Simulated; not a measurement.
# V_Ga (+1) in a 36-atom cell of GaN (F-43m), part 2 of 2

How does the lattice of GaN (F-43m) respond to V_Ga at charge +1, and which states lie at the filling edge? The model is a cell of 36 host atoms with 1 Ga taken out.

Plane-wave PAW DFT, r2SCAN; relaxation and single points of a defect supercell at fixed charge in a uniform background.

So far: Set-up; Relaxing the atoms, r2SCAN.

**3. Levels and charges at this geometry**

Level of this step: plane-wave PAW DFT, r2SCAN; single point of a charged defect supercell on the structure relaxed with r2SCAN; PAW set soft_1.

The relaxed structure is kept and the sampling changed to a 2×2×2 shifted mesh. This run also reports how far each state near the gap is spread.

The sampling is now a 2×2×2 shifted mesh.

File qp1.point/input.yaml:

```yaml
crystal:
  checkpoint: "../qp1.relax_smeared.run"
  host: checkpoint
total_charge: 1
basis:
  ecutwfc: 500
  xc_grid: 2
hamiltonian:
  xc: r2scan
  pseudopotentials: { kind: paw, paw: { folder: soft_1 } }
kpoints:
  mp_grid: { grid: [2, 2, 2], shift: [0.5, 0.5, 0.5] }
scf:
  occupations: { method: fermi_dirac, width: 0.01 }
  max_iter: 60
output:
  forces: true
  eigenvalues: true
  charged_corrections:
    epsilon: 6.0
    static_epsilon: 10.56
    defect_position: [0.5, 0.333333, 0.666667]
  eigenstates: { localisation: true }
  populations: true
  band_densities: [{ bands: [v1, v1] }, { bands: [c1, c1] }]
  write_density: true
  write_potential: true
  volumetric_format: npy
  elf: true
checkpoint:
  read: "../qp1.relax_smeared.run"
  write: "../qp1.point.run"
  compress: false
  write_wavefunctions: false
  write_every: 100000
```

Command:

```bash
$ dft run input.yaml --threads 8 --pin off --max-ram 15073MiB --backend cpu --events-out ev --progress --plain --runs-dir out
```

Numbers of over 12 decimals in the logs are rounded to 6 here.

Log:

```text
[...]
crystal.checkpoint: the structure is that of <dir>, a `relax` run, at its step 13: its result, under r2scan at a charge of 1 e; 35 atoms read, 0 with a starting moment; crystal.structure_sha256 for this input is
[...]
Crystal: 35 atoms, lattice volume = 409.569 Å³
Basis set: ecut = 500 eV, 10411 PW (Γ), exchange–correlation on 96×144×144 points (8 copies of the dense FFT grid, shifted against one another)
Bands: 190, of which v1, the nominal top of the filled ones, is band 155 counted from 1 (154 counted from 0)
Symmetry: 1 space group operations
[...]
k-points: 4 of 8 (time reversal used)
[...]
SCF iter  10: F=-71385.810051 eV  HF=-71385.810051 eV  |F-HF|=2.16e-8  |Δ(HF+E_count)|=   1.04e-7  Δρ=4.27e-6  dr2=8.13e-8  dr2_τ=1.38e-8  ethr=3.23e-11  ⟨swp⟩=6.0  Hψ=4613  notcnv=0
SCF 1 converged in 10 iterations: F = -71385.810051 eV  dr2 = 8.13e-8
[...]
SCF converged after 10 iterations
Free energy (F): -71385.810051 eV
[...]
Internal energy: -71385.809562 eV  (E = F + TS)
E sigma→0 (E₀):  -71385.809807 eV
Entropy (-TS):   -0.000489 eV (-0.014 meV/atom)
Fermi energy:    8.582842 eV
[...]
--- Forces (eV/Å), atoms counted from 1 ---
  atom   1  Ga     0.08110650     0.05963616     0.05510758
  atom   2  N      0.01061334    -0.06492758    -0.03757879
  [... 4 atoms left out ...]
  atom   7  Ga    -0.09524746     0.11687858     0.00276732
  [... 3 atoms left out ...]
  atom  11  Ga    -0.32416825     0.06520381     0.06444768
  atom  12  N     -0.05555014    -0.06229000    -0.06412130
  [... 6 atoms left out ...]
  atom  19  Ga    -0.13936757     0.07897226    -0.07111068
  [... 3 atoms left out ...]
  atom  23  Ga     0.01613883    -0.06299972     0.12388965
  atom  24  N     -0.00293397    -0.00782320     0.00415577
  [... 2 atoms left out ...]
  atom  27  Ga     0.01478359     0.12384228    -0.06234105
  atom  28  N     -0.00244790     0.00459691    -0.00785307
  atom  29  N      0.45082525     0.10275882     0.10006612
  [... 2 atoms left out ...]
  atom  32  Ga    -0.13954620    -0.07039691     0.07853733
  [... 3 atoms left out ...]
  max |Σ_I F_I| component: 2.37e-3 eV/Å
--- Charged-cell corrections in eV (Makov–Payne, q = +1.000 e, ε = 6.000 of the electrons, 10.560 with the ions) ---
[...]
E_corr1          = +0.453130  (monopole, q²α_M/2εL)
  F Makov-Payne    = n/a  (the rows are of the electrons' constant alone; dft place-levels tells what screens the charge)
[...]
--- Band table (eV) ---
[...]
[... further k-points left out ...]
--- Löwdin populations: 35 sites ---
  site symbol       q [e]
     0     Ga     12.1260
     1      N      5.7854
  [... 4 atoms left out ...]
     6     Ga     12.1263
  [... 3 atoms left out ...]
    10     Ga     12.0851
    11      N      5.5081
  [... 6 atoms left out ...]
    18     Ga     12.1439
  [... 3 atoms left out ...]
    22     Ga     12.1408
    23      N      5.6498
  [... 2 atoms left out ...]
    26     Ga     12.1408
    27      N      5.6498
    28      N      5.5009
  [... 2 atoms left out ...]
    31     Ga     12.1440
  [... 3 atoms left out ...]
  spilling = 0.001774 (of n_electrons = 310.000000)
--- Band densities, each state counted as filled ---
  window                                       electrons  max residual (eV)  cut levels
  bands: [v1, v1]                               2.000000            8.5e-10           0
  bands: [c1, c1]                               2.000000             2.8e-5           0
```

Wall time 43 s (8 threads of Arm Neoverse N1, shared host); peak memory 2.2 GiB; 4.6 min of CPU time.

Under r2SCAN at a 2×2×2 shifted mesh the largest force component on this structure is 0.45 eV/Å, so it isn't at rest in these settings.

States next to the filling edge at the first k-point, on the run's own zero (eigenstates.tsv). The participation number counts the atoms that a state is spread over, of 35; bands count from 0.

| spin | band | energy (eV) | occupation | participation | largest share on | share |
| --- | --- | --- | --- | --- | --- | --- |
| both | 149 | 7.950 | 2.00 | 19.9 | N26 | 0.08 |
| both | 150 | 8.001 | 2.00 | 14.2 | N12 | 0.13 |
| both | 151 | 8.220 | 2.00 | 16.4 | N12 | 0.13 |
| both | 152 | 8.239 | 2.00 | 17.9 | N12 | 0.09 |
| both | 153 | 8.429 | 2.00 | 20.6 | N20 | 0.08 |
| both | 154 | 8.534 | 1.99 | 20.5 | N28 | 0.09 |
| both | 155 | 8.986 | 0.00 | 6.0 | N24 | 0.27 |
| both | 156 | 11.818 | 0.00 | 30.5 | N12 | 0.07 |
| both | 157 | 12.911 | 0.00 | 11.8 | N29 | 0.18 |
| both | 158 | 13.836 | 0.00 | 27.6 | Ga11 | 0.09 |
| both | 159 | 14.063 | 0.00 | 31.4 | Ga11 | 0.06 |

Under r2SCAN at the first k-point of a 2×2×2 shifted mesh, the highest filled state is spread over 21 of 35 atoms, and the lowest empty one, 0.45 eV above it, is spread over 6 of 35 atoms.

Löwdin populations of the atoms near the centre, and their excess over far atoms of the same element, which can also hold differences between inequivalent host sites (the log counts sites from 0):

| atom | distance from the centre (Å) | electrons | excess |
| --- | --- | --- | --- |
| N24 | 2.10 | 5.650 | -0.131 |
| N28 | 2.10 | 5.650 | -0.131 |
| N29 | 2.76 | 5.501 | -0.280 |
| N12 | 2.76 | 5.508 | -0.272 |
| Ga11 | 3.09 | 12.085 | -0.049 |
| Ga23 | 3.12 | 12.141 | 0.006 |
| Ga27 | 3.12 | 12.141 | 0.006 |
| Ga19 | 3.13 | 12.144 | 0.010 |

Smooth density of the highest filled band in the bc plane at fractional x = 0.500, through the centre, with atoms of Ga within 0.45 Å of it.

Values in units of 1e-2 Å⁻³, 13 rows by 16 columns, each cell a mean:
```
1.0 0.2 0.0 0.0 0.1 0.6 0.4 0.2 0.1 0.0 0.2 0.4 0.0 0.1 0.1 0.2
0.8 0.4 0.5 0.2 0.0 0.1 0.3 0.8 0.6 0.1 0.2 0.4 0.5 0.2 0.1 0.6
1.2 0.8 2.7 1.1 0.3 0.1 0.1 0.4 0.9 0.4 0.2 1.3 2.3 1.6 0.3 0.4
0.6 0.3 2.0 1.8 0.6 0.2 0.1 0.0 0.2 0.2 0.8 0.8 1.6 1.2 0.5 0.5
2.2 0.2 0.2 0.6 0.5 0.4 0.3 0.1 0.0 0.1 0.9 1.2 0.4 0.3 0.1 0.5
0.1 0.2 0.1 0.1 0.3 0.8 1.2 0.7 0.2 0.0 0.1 0.2 0.2 0.1 0.0 0.0
0.1 0.8 0.8 0.1 0.1 0.6 2.4 2.7 0.7 0.1 0.1 0.4 1.2 0.6 0.1 0.0
0.1 0.4 0.9 0.3 0.2 0.4 0.4 1.0 0.6 0.1 0.4 0.2 0.6 0.6 0.1 0.1
0.6 0.1 0.1 0.1 0.4 2.5 0.4 0.9 1.1 0.3 1.7 1.0 0.1 0.1 0.0 0.4
0.1 0.1 0.0 0.0 0.1 0.2 0.3 0.2 0.3 0.2 0.2 0.4 0.2 0.0 0.0 0.0
0.1 0.5 0.5 0.1 0.1 0.4 1.1 1.4 0.3 0.0 0.2 0.8 1.0 0.4 0.1 0.0
0.1 0.6 1.3 0.4 0.2 0.5 1.7 2.4 0.8 0.1 0.1 0.3 0.7 1.1 0.3 0.1
1.3 0.2 0.3 0.2 0.3 1.7 0.7 1.1 0.5 0.1 1.0 0.5 0.2 0.7 0.4 0.8
```
Columns run along b (9.5 Å), rows up along c (9.5 Å). Atoms in or near the plane, at fractional coordinates: Ga at (0.01, 0.00), Ga at (0.00, 0.33), Ga at (0.01, 0.66), Ga at (0.33, 0.01), Ga at (0.33, 0.34), Ga at (0.67, 0.00), Ga at (0.67, 0.34), Ga at (0.67, 0.67).

Smooth density of the lowest empty band in the bc plane at fractional x = 0.500, through the centre, with atoms of Ga within 0.45 Å of it.

Ten steps, logarithmic in the rise over the least value, from '_' (0.000 Å⁻³) to '@' (0.066 Å⁻³), each cell a mean:
```
####==..____....--++==------::::__::++++::..------::--
------..______..........::::....____..::..__....::--==
**==::----::....____..::----::....::--::::--::__::==**
##**==****++--::..____..--====::::--======++++--..==**
##**++%%%%##++--..______..--==--::--++++++**##**--::++
====++@@@@%%**==::______....::::..::==++++++####++::::
==..==##@@%%##++::..________....::==========++**++--==
%%**::==####**==::....__________..++##==------====--##
####==..--====--::::::::::..____..--++++--::::::::..==
::::::....::::::--==++++==--..........::....________..
........____..::==**####**++--..____..::::..__________
::----..______::==##%%@@%%##==::____..::----::..____..
..------....__..::++%%@@@@%%++::____..::====--::..____
__..::----::..----::==****++--::::--::::--==--::..____
..__..::--::..--##++..====++++--==##++..::----........
--..__..::::..--##%%++==**####++==##%%**::..::..____::
::..______..__..==##++::==****++----##**--..________..
______________....----::..::====--::----::::..________
__........____..::==++**++::....::--++**++==::________
..::::::::..____::--**####++--....--++####++--::..____
..----==--::__..::--==**##**==::..::==****++++==::....
..::--====--..::::--==++++++==::....::--::++****==::::
++..::----::..::++====++**++==::::==--..::++####++==++
%%**::........::++##====++++==::::++##==..--++**++==##
```
Columns run along b (9.5 Å), rows up along c (9.5 Å). Atoms in or near the plane, at fractional coordinates: Ga at (0.01, 0.00), Ga at (0.00, 0.33), Ga at (0.01, 0.66), Ga at (0.33, 0.01), Ga at (0.33, 0.34), Ga at (0.67, 0.00), Ga at (0.67, 0.34), Ga at (0.67, 0.67).

ELF in the bc plane at fractional x = 0.500, through the centre, with atoms of Ga within 0.45 Å of it. It is the smooth field of the valence electrons, not physical close to the nuclei.

Values, 13 rows by 16 columns, each cell a mean:
```
0.07 0.14 0.20 0.20 0.17 0.11 0.12 0.18 0.14 0.15 0.13 0.08 0.19 0.17 0.14 0.16
0.44 0.45 0.32 0.09 0.05 0.13 0.21 0.33 0.25 0.08 0.23 0.46 0.50 0.31 0.08 0.22
0.57 0.80 0.73 0.39 0.05 0.02 0.09 0.28 0.39 0.20 0.22 0.62 0.79 0.74 0.30 0.21
0.15 0.52 0.71 0.52 0.16 0.02 0.01 0.06 0.19 0.18 0.07 0.19 0.61 0.75 0.37 0.10
0.04 0.15 0.29 0.23 0.07 0.04 0.04 0.02 0.06 0.17 0.09 0.04 0.20 0.33 0.23 0.11
0.26 0.27 0.21 0.07 0.06 0.24 0.38 0.25 0.06 0.09 0.25 0.29 0.29 0.16 0.06 0.17
0.60 0.75 0.65 0.27 0.15 0.43 0.72 0.71 0.40 0.15 0.32 0.70 0.75 0.56 0.17 0.20
0.28 0.69 0.77 0.44 0.15 0.16 0.56 0.79 0.62 0.19 0.12 0.38 0.73 0.74 0.29 0.14
0.05 0.23 0.48 0.36 0.12 0.03 0.14 0.43 0.48 0.20 0.04 0.06 0.30 0.47 0.25 0.06
0.13 0.19 0.16 0.09 0.14 0.17 0.20 0.21 0.13 0.13 0.17 0.16 0.20 0.12 0.09 0.17
0.52 0.64 0.51 0.18 0.13 0.46 0.71 0.68 0.35 0.10 0.28 0.61 0.66 0.44 0.11 0.18
0.40 0.75 0.77 0.44 0.18 0.26 0.67 0.79 0.67 0.21 0.20 0.54 0.79 0.75 0.30 0.18
0.07 0.33 0.63 0.45 0.12 0.04 0.18 0.51 0.54 0.19 0.04 0.11 0.45 0.61 0.30 0.07
```
Columns run along b (9.5 Å), rows up along c (9.5 Å). Atoms in or near the plane, at fractional coordinates: Ga at (0.01, 0.00), Ga at (0.00, 0.33), Ga at (0.01, 0.66), Ga at (0.33, 0.01), Ga at (0.33, 0.34), Ga at (0.67, 0.00), Ga at (0.67, 0.34), Ga at (0.67, 0.67).

**4. What came out**

| Item | Value |
| --- | --- |
| charge | +1 |
| total moment | none, the run has no spin polarisation |
| energy gained in the first finished relaxation of this state as set up | 2.17 eV, from the randomly displaced start |
| largest displacement from the ideal sites | 0.84 Å |
| atoms nearest to the centre | N 2.10, N 2.10, N 2.76, N 2.76, Ga 3.09, Ga 3.12, Ga 3.12, Ga 3.13, Ga 3.14 Å |
| highest filled state at the first k-point | spread over 21 of 35 atoms |
| lowest empty state at the first k-point | 0.45 eV above it, spread over 6 of 35 atoms |

**Reading.** At charge +1 the cell relaxes by 2.17 eV from its start (a figure that depends in part on that start) in its first finished relaxation; after the last one (r2SCAN) atoms stand up to 0.84 Å from the ideal sites; at the first k-point the highest filled state is spread over 21 of 35 atoms and the lowest empty one lies 0.45 eV above it. The energy fell by 2.172 eV from the randomly displaced start; against the sites as typed, N12 ends farthest off, by 0.84 Å, once the mean shift is taken out. Fixed occupations did not converge here, and a width of 0.01 eV did. Keep in mind: the images are only 6.4 Å apart; r2SCAN makes the gap too small and tends to spread out bound carriers; force components of up to 0.45 eV/Å remain in a run at the final settings.

[Logs are printed without paths, hosts, clocks, repeated set-up lines and the standing remarks that a program may print on its own settings, such as how far it seeks lower states.]

[Hosts, paths, dates, database ids (printed as entryN), source tags and the programs' standing remarks are cut or masked in the printed files.]

[A defect's name tells the site on which it was built; relaxed atoms can leave that site.]

[For some hosts the program warned that the k-mesh of the response run may be too coarse for force constants and the static dielectric constant; such warnings are not shown here.]
